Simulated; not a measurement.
# NiS2 (pentagonal sheet): band gap by G0W0 on PBE, part 2 of 2

Wanted: the gap of NiS2 (pentagonal sheet) with a many-body correction, and the time that it takes.

PBE, then G0W0 on it, plane waves, PAW. Known limits of the many-body steps: finite bands, screening cutoff and k mesh; no spin-orbit coupling in G0W0; no spin polarisation; screening cutoff under 40 eV in some runs; crude mesh.

So far. Step 2 (The PBE band structure): Over mesh and path the gap is 0.814 eV, from k = Γ to k = (0.500, 0.500, 0.000). The least direct gap found is 1.214 eV, at k = (0.300, 0.000, 0.000). The program's warnings for this run: xc potential rough in thin density. Step 3 (The quasiparticle correction): Over all 9 irreducible mesh points the G0W0 gap is 1.928 eV, from k = Γ to k = (-0.500, -0.500, 0.000). The PBE gap of this run on the mesh is 0.814 eV.

In doubt: one-shot GW on d or f shells is unsure (step 3), so the values of those runs are not to be relied on; masses and optical values from hybrid runs of this build are listed as unsure (in some of the runs), which bears on the screening that GW takes from such a start.

## 4. Spin-orbit coupling

This run has two-component orbitals with spin-orbit coupling.

This step: DFT, PBE with spin-orbit coupling, plane waves, PAW.

The input, input.yaml:

```yaml
crystal:
  lattice:
    - [5.2194619928, 0.0, 0.0]
    - [0.0, 5.3295523512, 0.0]
    - [0.0, 0.0, 25.5]
  atoms:
    - { symbol: Ni, position: [0.0, 0.0, 0.5] }
    - { symbol: Ni, position: [0.5, 0.5, 0.5] }
    - { symbol: S, position: [0.1173714194, 0.3756028485, 0.4774467022] }
    - { symbol: S, position: [0.8826285806, 0.6243971515, 0.5225532978] }
    - { symbol: S, position: [0.3826285806, 0.8756028485, 0.4774467022] }
    - { symbol: S, position: [0.6173714194, 0.1243971515, 0.5225532978] }
  periodic: [true, true, false]
kpoints:
  mp_grid: { grid: [4, 4, 1] }
  band_path:
    path: [[0, 0, 0], [0.5, 0, 0], [0.5, 0.5, 0], [0, 0.5, 0], [0, 0, 0]]
    npoints: 10
hamiltonian:
  xc: pbe
scf:
  occupations: { method: fermi_dirac, width: 0.02 }
  n_extra_bands: 12
magnetization:
  noncollinear: true
  spin_orbit: true
output:
  eigenvalues: true
```

Run with:

```bash
> dft run input.yaml --threads 8 --pin off --max-ram 17510MiB --backend cpu --events-out ev --progress --plain --runs-dir out
```

Numbers of over 12 decimals in the logs are rounded to 6 here.

What it wrote:

```text
[...]
non-collinear run that drives no moment, with spin-orbit: no starting moment large enough to seed its density (crystal.atoms[].spin), no starting occupations that ask for one, no magnetisation constraint and no magnetic field, so the semilocal B_xc is pinned to zero
Crystal: 6 atoms, lattice volume = 709.344 Å³
Basis set: ecut = 420 eV, 13853 PW (Γ)
Bands: 72, of which v1, the nominal top of the filled ones, is band 60 counted from 1 (59 counted from 0)
Symmetry: 4 space group operations + 4 with time reversal
[...]
k-points: 9 of 16
Projection manifold: j_resolved (fully-relativistic pseudo-atomic orbitals)
[...]
SCF iter   1: F=—  HF=-15292.529153 eV  |F-HF|=—  |Δ(HF+E_count)|=         —  Δρ=5.17e-2  dr2=1.60e1  dr2_m=0.00e0 (ungated)  ethr=3.10e-3  |M|=0.00e0 ∫|m|=0.00e0 μB  |m|>n=0.0e0 m-floor=0.0e0 τ_xc=0.0e0  β_m=0.30  ⟨swp⟩=13.8  Hψ=2253  notcnv=0  defer=2
[...]
spin=Noncollinear: Resta preconditioning applied to the charge; magnetization (m_x, m_y, m_z) channels mix plain (no charge-response kernel on spin).
SCF iter   2: F=—  HF=-15291.906179 eV  |F-HF|=—  |Δ(HF+E_count)|=   6.23e-1  Δρ=5.92e-2  dr2=1.38e1  dr2_m=0.00e0 (ungated)  ethr=3.10e-3  |M|=0.00e0 ∫|m|=0.00e0 μB  |m|>n=0.0e0 m-floor=0.0e0 τ_xc=0.0e0  β_m=0.23  ⟨swp⟩=4.1  Hψ=825  notcnv=0  defer=36
[...]
SCF iter  11: F=-15289.889929 eV  HF=-15289.889929 eV  |F-HF|=1.03e-8  |Δ(HF+E_count)|=   5.06e-8  Δρ=1.64e-6  dr2=1.72e-8  dr2_m=0.00e0 (ungated)  ethr=1.67e-10  |M|=0.00e0 ∫|m|=0.00e0 μB  |m|>n=0.0e0 m-floor=0.0e0 τ_xc=0.0e0  ⟨swp⟩=20.7  Hψ=1891  notcnv=0
SCF 1 converged in 11 iterations: F = -15289.889929 eV  dr2 = 1.72e-8
[...]
SCF converged after 11 iterations
Magnetization: |M| = 0.0000 μB,  M = (+0.0000, +0.0000, +0.0000) μB
Absolute magnetization: 0.0000 μB (∫|m|)
  site 0: m = (+0.0000, +0.0000, +0.0000) μB, |m| = 0.0000 μB  (R = 0.90 Å)
  site 1: m = (+0.0000, +0.0000, +0.0000) μB, |m| = 0.0000 μB  (R = 0.90 Å)
  site 2: m = (+0.0000, +0.0000, +0.0000) μB, |m| = 0.0000 μB  (R = 0.88 Å)
  site 3: m = (+0.0000, +0.0000, +0.0000) μB, |m| = 0.0000 μB  (R = 0.88 Å)
  site 4: m = (+0.0000, +0.0000, +0.0000) μB, |m| = 0.0000 μB  (R = 0.88 Å)
  site 5: m = (+0.0000, +0.0000, +0.0000) μB, |m| = 0.0000 μB  (R = 0.88 Å)
Free energy (F): -15289.889929 eV
[...]
Internal energy: -15289.889929 eV  (E = F + TS)
E sigma→0 (E₀):  -15289.889929 eV
Fermi energy:    -4.882306 eV
[...]
--- Band table (eV; the first three rows and the last of 9) ---
  k-point 0: bands = [... 56 lower, -5.7437, -5.7437, -5.2799, -5.2799, -4.0040, -4.0040, -3.1339, -3.1339, ... 8 higher]
  k-point 1: bands = [... 56 lower, -5.7942, -5.7942, -5.4000, -5.4000, -4.0983, -4.0983, -3.7391, -3.7391, ... 8 higher]
  k-point 2: bands = [... 56 lower, -5.6900, -5.6900, -5.6900, -5.6900, -4.0233, -4.0233, -4.0233, -4.0233, ... 8 higher]
  k-point 8: bands = [... 56 lower, -6.0607, -6.0607, -5.9956, -5.9956, -4.4802, -4.4802, -4.4588, -4.4588, ... 8 higher]
```

The job ended after 39 s (8 threads of Intel Xeon 6975P-C (Granite Rapids), shared host; peak memory 5.2 GiB; 4.9 min of CPU time).

Numbers from this step:

```yaml
filled_bands: 60
gap: 0.7998 eV
valence_top_at: Γ
conduction_bottom_at: S
least_direct_gap: 1.211 eV
cell_height: 25.5 Å
thickness_between_outer_atoms: 1.150 Å
ionisation_potential_top_face: 5.280 eV
electron_affinity_top_face: 4.480 eV
```

Over mesh and path the gap is 0.800 eV, from k = Γ to k = (0.500, 0.500, 0.000). The least direct gap found is 1.211 eV, at k = (0.300, 0.000, 0.000). PBE+SOC against PBE: 0.800 − 0.814 = −0.014 eV, with the same mesh, set of files (read in its fully relativistic form for the spin-orbit run) and cutoff, and both edges at the same k points.

## 5. Side by side

Each gap is the least one over the points named; times are wall times on shared hosts, not benchmarks. A G0W0 time includes the run's own self-consistent start. Rows marked * are further runs, not shown as steps, whose inputs differ from the G0W0 step on the same start in the columns given; solver thresholds can differ too. Symmetry makes (0.500, 0.500, 0.000) and (-0.500, -0.500, 0.000) one point.

```csv
level,mesh,"files, cutoff","bands summed, screening",points,gap (eV),valence top,conduction bottom,least direct gap (eV),time
PBE,4×4×1,"soft_2 PAW, 420 eV",-,mesh and path,0.814,Γ,"(0.500, 0.500, 0.000)",1.214,5 s
PBE+SOC,4×4×1,"soft_2 PAW, 420 eV",-,mesh and path,0.800,Γ,"(0.500, 0.500, 0.000)",1.211,39 s
G0W0@PBE*,4×4×1,"soft_2 PAW, 420 eV","168, 19.5 eV",all 9 irreducible mesh points,2.512,"(0.250, 0.000, 0.000)","(-0.500, -0.500, 0.000)",2.753,25 s
G0W0@PBE*,4×4×1,"soft_2 PAW, 420 eV","422, 39 eV",all 9 irreducible mesh points,2.154,Γ,"(-0.500, -0.500, 0.000)",2.398,1.8 min
G0W0@PBE,4×4×1,"soft_2 PAW, 420 eV","874, 65 eV",all 9 irreducible mesh points,1.928,Γ,"(-0.500, -0.500, 0.000)",2.205,4.3 min
G0W0@PBE*,4×4×1,"soft_2 PAW, 420 eV","1580, 97.5 eV",all 9 irreducible mesh points,1.802,Γ,"(-0.500, -0.500, 0.000)",2.114,22 min
G0W0@PBE*,2×2×1,"soft_2 PAW, 420 eV","422, 39 eV",all 4 irreducible mesh points,2.095,Γ,"(-0.500, -0.500, 0.000)",2.347,17 s
```

## 6. Outcome

| Item | Value |
| --- | --- |
| PBE gap over mesh and path | 0.814 eV, from k = Γ to k = (0.500, 0.500, 0.000) |
| G0W0@PBE gap over all 9 irreducible mesh points | 1.928 eV, from k = Γ to k = (-0.500, -0.500, 0.000) |
| PBE+SOC gap over mesh and path | 0.800 eV |
| GW settings | 4×4×1 mesh, 844 empty bands, screening to 65 eV |
| known limits | finite bands, screening cutoff and k mesh; no spin-orbit coupling in G0W0; no spin polarisation; screening cutoff under 40 eV in some runs; crude mesh |

Over all 9 irreducible mesh points the G0W0 gap is 1.928 eV, from k = Γ to k = (-0.500, -0.500, 0.000). The PBE gap of this run on the mesh is 0.814 eV. The two states that bound the G0W0 gap lie that far apart at the start, so the correction of the gap is 1.928 − 0.814 = +1.114 eV. The valence state moves by −5.442 − (−5.285) = −0.157 eV and the conduction state by −3.514 − (−4.471) = +0.957 eV, on the run's own scale; how far single levels stand from their limit in bands is not shown. Both edges that PBE shows over mesh and path lie at k points where levels were corrected. Levels at other points were not corrected, so a lower G0W0 gap elsewhere in the zone is not ruled out. From 168 bands and 19.5 eV to 1580 bands and 97.5 eV the gap moves by 1.802 − 2.512 = −0.710 eV (rung by rung 2.512, 2.154, 1.928, 1.802 eV); bands and screening cutoff rise together, so their parts are not told apart. The states that bound the gap change along the series, so no limit is drawn and it is not known. With the 2×2×1 mesh in place of the 4×4×1 mesh and all else as in the G0W0@PBE row with 422 bands, the gap differs by 2.095 − 2.154 = −0.059 eV, and that of the start by 0.799 − 0.814 = −0.015 eV. G0W0 on other starts in this series, not shown as steps and not all at these settings: 3.912 eV on HSE06 (4×4×1, soft_2 PAW, 422 bands, 39 eV). PBE+SOC against PBE: 0.800 − 0.814 = −0.014 eV, with the same mesh, set of files (read in its fully relativistic form for the spin-orbit run) and cutoff, and both edges at the same k points. What spin-orbit coupling does to the G0W0 levels was not computed, so no sum with the G0W0 gap is formed. For the G0W0 step: the program marks 8 of the 36 corrected levels as in doubt (Z under floor), neither edge state among them. The G0W0 runs are scalar-relativistic. The runs have no spin polarisation, and the cell holds Ni; whether a magnetic state lies lower is not shown here. Where d states form a band edge, one-shot GW is known to depend on its start; the orbital character of the edges was not analysed here. G0W0 is shown with one set of atomic data (soft_2 PAW), so the error from the files is not known here. A screening cutoff under 40 eV is crude: G0W0@PBE with 168 bands at 19.5 eV and G0W0@PBE with 422 bands at 39 eV. The 2×2×1 mesh is crude for this cell: the images of its supercell lie only 10 Å apart.

[Paths, hosts, dates, memory and timing lines, banners, echoed tables and standing remarks are left out of the program output.]

[Logs are printed without paths, hosts, clocks, repeated set-up lines and the standing remarks that a program may print on its own settings, such as how far it seeks lower states.]

[Runs of the session that timed out or met a known fault of the program may be left out.]

[Cells called generated may have been cut or substituted from an entry of the Crystallography Open Database or the Materials Project.]

[Hosts, paths, dates, database ids (printed as entryN), source tags and the programs' standing remarks are cut or masked in the printed files.]
